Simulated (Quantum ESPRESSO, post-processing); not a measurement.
# Na2S (antifluorite type): gap and tunnelling decay against the lattice constant, part 4 of 4

How does squeezing or stretching Na2S (antifluorite type) change its quality as a tunnel barrier?

Quantum ESPRESSO 7.5; plane-wave DFT, PBE, GBRV ultrasoft pseudopotentials.

So far. Step 6 (Ground state, a = 6.57 Å): The run needed 11 iterations to bring the estimated error under 1e-09 Ry.

The structure was built from a prototype and need not be the compound's stable phase.

### Step 9. Complex bands with pwcond.x, a = 6.767 Å

Level of this step: complex band structure by pwcond; plane-wave DFT, PBE, GBRV ultrasoft pseudopotentials (Quantum ESPRESSO).

File a3.cbs.in:

```
&inputcond
  outdir = './out'
  prefixl = 'a3.scf'
  band_file = 'a3.cbs'
  ikind = 0
  ewind = 4.0
  epsproj = 1e-05
  nz1 = 7
  energy0 = 7.02
  denergy = -0.27
/
3
  0.00000000 0.00000000 1.00000000
  0.50000000 0.00000000 1.00000000
  0.50000000 0.50000000 1.00000000
31
```

Started as:

```sh
$ OMP_NUM_THREADS=1 mpirun -n 4 pwcond.x -in a3.cbs.in > a3.cbs.out
```

What it wrote:

```text
[banner, memory and clock lines left out]
Program PWCOND v.7.5 starts
[citation notice left out]

[...]
./out/a3.scf.save/

     IMPORTANT: XC functional enforced from input :
     Exchange-correlation= PBE
                           (   1   4   3   4   0   0   0)
     Any further DFT definition will be discarded
     Please, verify this is what you really want

     Reading collected, re-writing distributed wavefunctions

===== INPUT FILE containing the left lead =====

     GEOMETRY:

     lattice parameter (alat)  =       9.0423  a.u.
[...]
Right moving states:
   k1(2pi/a)   k2(2pi/a)   E-Ef (eV)
  -0.4222859  -0.0000000  -0.8100000
  -0.4222859  -0.0000000  -0.8100000
 Left moving states:
   k1(2pi/a)   k2(2pi/a)   E-Ef (eV)
   0.4222914   0.0000000  -0.8100000
   0.4222914   0.0000000  -0.8100000

---  E-Ef =   -1.0800000  k =    0.5000000   0.5000000
---  ie =         31  ik =          3
 Nchannels of the left tip =            2
 Right moving states:
   k1(2pi/a)   k2(2pi/a)   E-Ef (eV)
   0.3788374  -0.0000000  -1.0800000
   0.3788374  -0.0000000  -1.0800000
 Left moving states:
   k1(2pi/a)   k2(2pi/a)   E-Ef (eV)
  -0.3788374   0.0000000  -1.0800000
  -0.3788374   0.0000000  -1.0800000

[...]
```

Elapsed: 1.7 min, on 4 MPI ranks of AMD EPYC 9R45, shared host; peak memory 0.42 GiB.

Read from the output:

- peak of the smallest κ at the zone centre: 0.216 Å⁻¹
- peak of the smallest κ at (1/2, 0): 0.447 Å⁻¹
- peak of the smallest κ at (1/2, 1/2): 0.459 Å⁻¹

K across = (0, 0) in the cell's reciprocal vectors; values within 0.0025 1/Å of each other count once, columns are sorted by size at each energy, a dash where no further value was kept. Table of Im kz of the slowest decaying states by energy, zero at the highest filled level of the SCF mesh:

```
energy (eV)  decay 1 (Å⁻¹)  decay 2 (Å⁻¹)  decay 3 (Å⁻¹)
      -1.08          0.683           0.69           1.21
      -0.81          0.547           0.69           1.19
      -0.27          0.677           1.15           1.46
       0.00          0.013          0.021          0.666
       0.54          0.198           0.52          0.638
       0.81          0.215          0.592           0.62
       1.35          0.205          0.578          0.675
       1.62           0.18          0.554            0.7
       1.89          0.137          0.527          0.719
       2.43          0.464           0.74          0.887
       2.70          0.425          0.745          0.854
       3.24          0.321          0.746          0.781
       3.51           0.24          0.741           1.22
       4.05          0.089          0.651          0.728
       4.32          0.166          0.599          0.717
       4.59          0.196          0.541          0.704
       5.13          0.213          0.392          0.668
       5.40          0.208          0.284          0.644
       5.94          0.176          0.581          0.875
       6.21          0.145          0.538          0.838
       6.75          0.415          0.766          0.802
       7.02          0.322          0.733          0.755
```

### Step 10. SCF with pw.x, a = 6.964 Å

File a4.scf.in:

```
&control
  prefix = 'a4.scf'
  outdir = './out'
  pseudo_dir = './pseudo'
  calculation = 'scf'
  tprnfor = .true.
/
&system
  ibrav = 0
  nat = 6
  ntyp = 2
  ecutwfc = 40
  ecutrho = 200
  occupations = 'fixed'
  nbnd = 28
/
&electrons
  conv_thr = 1e-09
  mixing_beta = 0.6
  electron_maxstep = 120
/
ATOMIC_SPECIES
  S   32.0600  s_pbe_v1.4.uspp.F.UPF
  Na  22.9898  na_pbe_v1.5.uspp.F.UPF
CELL_PARAMETERS angstrom
  4.92429162418312 0.00000000000000 0.00000000000000
  0.00000000000000 4.92429162418312 0.00000000000000
  0.00000000000000 0.00000000000000 6.96400000000000
ATOMIC_POSITIONS crystal
  S   0.000000000000 0.000000000000 0.000000000000
  Na  0.500000000000 0.000000000000 0.250000000000
  Na  0.000000000000 0.500000000000 0.250000000000
  S   0.500000000000 0.500000000000 0.500000000000
  Na  0.500000000000 0.000000000000 0.750000000000
  Na  0.000000000000 0.500000000000 0.750000000000
K_POINTS automatic
  6 6 4 0 0 0
```

Started as:

```sh
$ OMP_NUM_THREADS=1 mpirun -n 4 pw.x -nk 4 -in a4.scf.in > a4.scf.out
```

What it wrote:

```text
[banner, memory and clock lines left out]
Program PWSCF v.7.5 starts
[...]
Message from routine setup:
[...]
number of electrons       =        48.00
     number of Kohn-Sham states=           28
     kinetic-energy cutoff     =      40.0000  Ry
     charge density cutoff     =     200.0000  Ry
[...]
number of k points=    30
[...]
Dense  grid:    54507 G-vectors     FFT dimensions: (  45,  45,  60)
[...]
Starting wfcs are   28 randomized atomic wfcs
[...]
estimated scf accuracy    <       0.51563276 Ry
[...]
estimated scf accuracy    <       0.20139033 Ry
[...]
estimated scf accuracy    <       0.00517450 Ry
[...]
estimated scf accuracy    <       0.00229433 Ry
[...]
estimated scf accuracy    <       0.00023675 Ry
[...]
estimated scf accuracy    <       0.00000403 Ry
[...]
estimated scf accuracy    <       0.00001436 Ry
[...]
estimated scf accuracy    <       0.00000326 Ry
[...]
estimated scf accuracy    <       0.00000091 Ry
[...]
estimated scf accuracy    <          3.3E-09 Ry
[...]
highest occupied, lowest unoccupied level (ev):     0.8931    2.8190
!    total energy              =    -430.02943539 Ry
     estimated scf accuracy    <          6.7E-10 Ry
[...]
one-electron contribution =    -346.00843125 Ry
     hartree contribution      =     181.44385890 Ry
     xc contribution           =     -74.34745443 Ry
     ewald contribution        =    -191.11740860 Ry
     convergence has been achieved in  11 iterations
[...]
Total force =     0.000001     Total SCF correction =     0.000001
[...]
```

The job ended after 9.6 s (4 MPI ranks; peak memory 0.5 GiB; 37 s of CPU time).

This step gave:

```
free energy                          : -5850.8485 eV
valence top, on the run's zero       : 0.8931 eV
conduction bottom, on the run's zero : 2.819 eV
gap by band count                    : 1.926 eV
```

### Step 11. Complex band structure, a = 6.964 Å

a4.cbs.in, as its differences from the input of step 9:

```diff
@@ -2,4 +2,4 @@
   outdir = './out'
-  prefixl = 'a3.scf'
-  band_file = 'a3.cbs'
+  prefixl = 'a4.scf'
+  band_file = 'a4.cbs'
   ikind = 0
```

Started as:

```sh
$ OMP_NUM_THREADS=1 mpirun -n 4 pwcond.x -in a4.cbs.in > a4.cbs.out
```

What it wrote:

```text
[banner, memory and clock lines left out]
Program PWCOND v.7.5 starts
[citation notice left out]

[...]
./out/a4.scf.save/

     IMPORTANT: XC functional enforced from input :
     Exchange-correlation= PBE
                           (   1   4   3   4   0   0   0)
     Any further DFT definition will be discarded
     Please, verify this is what you really want

     Reading collected, re-writing distributed wavefunctions

===== INPUT FILE containing the left lead =====

     GEOMETRY:

     lattice parameter (alat)  =       9.3056  a.u.
[...]
Right moving states:
   k1(2pi/a)   k2(2pi/a)   E-Ef (eV)
  -0.4730804   0.0000000  -0.8100000
  -0.4730804   0.0000000  -0.8100000
 Left moving states:
   k1(2pi/a)   k2(2pi/a)   E-Ef (eV)
   0.4730804  -0.0000000  -0.8100000
   0.4730804  -0.0000000  -0.8100000

---  E-Ef =   -1.0800000  k =    0.5000000   0.5000000
---  ie =         31  ik =          3
 Nchannels of the left tip =            2
 Right moving states:
   k1(2pi/a)   k2(2pi/a)   E-Ef (eV)
   0.2913119   0.0000000  -1.0800000
   0.2913119   0.0000000  -1.0800000
 Left moving states:
   k1(2pi/a)   k2(2pi/a)   E-Ef (eV)
  -0.2913119   0.0000000  -1.0800000
  -0.2913119   0.0000000  -1.0800000

[...]
```

It took 1.9 min on 4 MPI ranks; peak memory 0.44 GiB.

Numbers from this step:

- peak of the smallest κ at the zone centre: 0.204 Å⁻¹
- energy of the peak at the zone centre: 0.81 eV
- peak of the smallest κ at (1/2, 0): 0.435 Å⁻¹
- peak of the smallest κ at (1/2, 1/2): 0.46 Å⁻¹

K across = (0, 0) in the cell's reciprocal vectors; values within 0.0025 1/Å of each other count once, columns are sorted by size at each energy, a dash where no further value was kept. Table of Im kz of the slowest decaying states by energy, zero at the highest filled level of the SCF mesh:

```
energy (eV)  decay 1 (Å⁻¹)  decay 2 (Å⁻¹)  decay 3 (Å⁻¹)
      -1.08          0.676          0.695           1.19
      -0.81          0.566          0.681           1.17
      -0.27          0.672           1.13           1.44
       0.00          0.013          0.018          0.663
       0.54          0.192          0.522          0.635
       0.81          0.204          0.593          0.618
       1.35           0.18          0.577          0.675
       1.62          0.141          0.553            0.7
       1.89          0.052          0.527          0.717
       2.43          0.463          0.738          0.854
       2.70          0.423          0.743          0.818
       3.24          0.316           0.74          0.743
       3.51          0.226          0.696          0.739
       4.05          0.158          0.597          0.725
       4.32          0.196          0.538          0.714
       4.59          0.212           0.47            0.7
       5.13          0.211          0.281          0.663
       5.40          0.065          0.198          0.636
       5.94          0.141           0.56           0.78
       6.21          0.076          0.505          0.744
       6.75          0.331           0.68          0.763
       7.02          0.161          0.651          0.714
```

### Step 12. The series side by side

Energy, gap and decay by lattice constant:

```
a (Å)  energy over the lowest (eV a cell)  gap on the mesh (eV)  slowest κ at mid-gap (1/Å)      at k across  peak of κ at the zone centre (1/Å)
6.176                               0.513                  3.11                       0.259  the zone centre                               0.261
6.373                               0.119                  2.75                       0.244  the zone centre                               0.245
6.570                               0.000                  2.44                       0.228  the zone centre                               0.231
6.767                               0.085                  2.17                       0.216  the zone centre                               0.216
6.964                               0.322                  1.93                       0.202  the zone centre                               0.204
```

### Step 13. The arithmetic

Through 10 Å of barrier T ∝ exp(−2κd) is exp(−20 × 0.259) = 0.0056 at a = 6.176 Å and exp(−20 × 0.202) = 0.018 at 6.964 Å, interfaces aside.

### Step 14. Outcome

```json
{
 "lattice constant of least energy": "6.577 Å",
 "at a = 6.176 Å: gap, slowest decay at mid-gap": "3.11 eV, 0.259 1/Å",
 "at a = 6.373 Å: gap, slowest decay at mid-gap": "2.75 eV, 0.244 1/Å",
 "at a = 6.570 Å: gap, slowest decay at mid-gap": "2.44 eV, 0.228 1/Å",
 "at a = 6.767 Å: gap, slowest decay at mid-gap": "2.17 eV, 0.216 1/Å",
 "at a = 6.964 Å: gap, slowest decay at mid-gap": "1.93 eV, 0.202 1/Å"
}
```

**Reading.** At a = 6.570 Å, the point nearest the energy minimum, the gap is 2.44 eV and the slowest state decays with κ = 0.228 1/Å at mid-gap (PBE, GBRV ultrasoft). A third-order Birch-Murnaghan fit puts the least energy at a = 6.577 Å. As the lattice grows from 6.18 to 6.96 Å the gap falls (3.11 to 1.93 eV) and the slowest decay at mid-gap falls (0.259 to 0.202 1/Å). Of the three points across the current, the slowest decay belongs to the zone centre throughout. In a two-band model κ at mid-gap is 0.5123 √(m* E_g/4) with m* in electron masses; the values here ask for m* of 0.32 to 0.33, while κ/E_g runs from 0.084 to 0.105 1/(Å eV). κ at mid-gap is interpolated between grid points. Where the gap is indirect this mass is a fitting number, not a band mass. The structure type is imposed. Only three points across the current were solved, and the gap is that of the SCF mesh. A semilocal gap is too small, and so are decay constants deep inside it.

[Logs are printed without paths, hosts, clocks, repeated set-up lines and the standing remarks that a program may print on its own settings, such as how far it seeks lower states.]

[Hosts, paths, dates, database ids (printed as entryN), source tags and the programs' standing remarks are cut or masked in the printed files.]

[Maps of the electrostatic potential energy from the unnamed code leave out the sawtooth potential of an applied field or a dipole correction, so their vacuum need not be flat; planar profiles and work functions include it.]
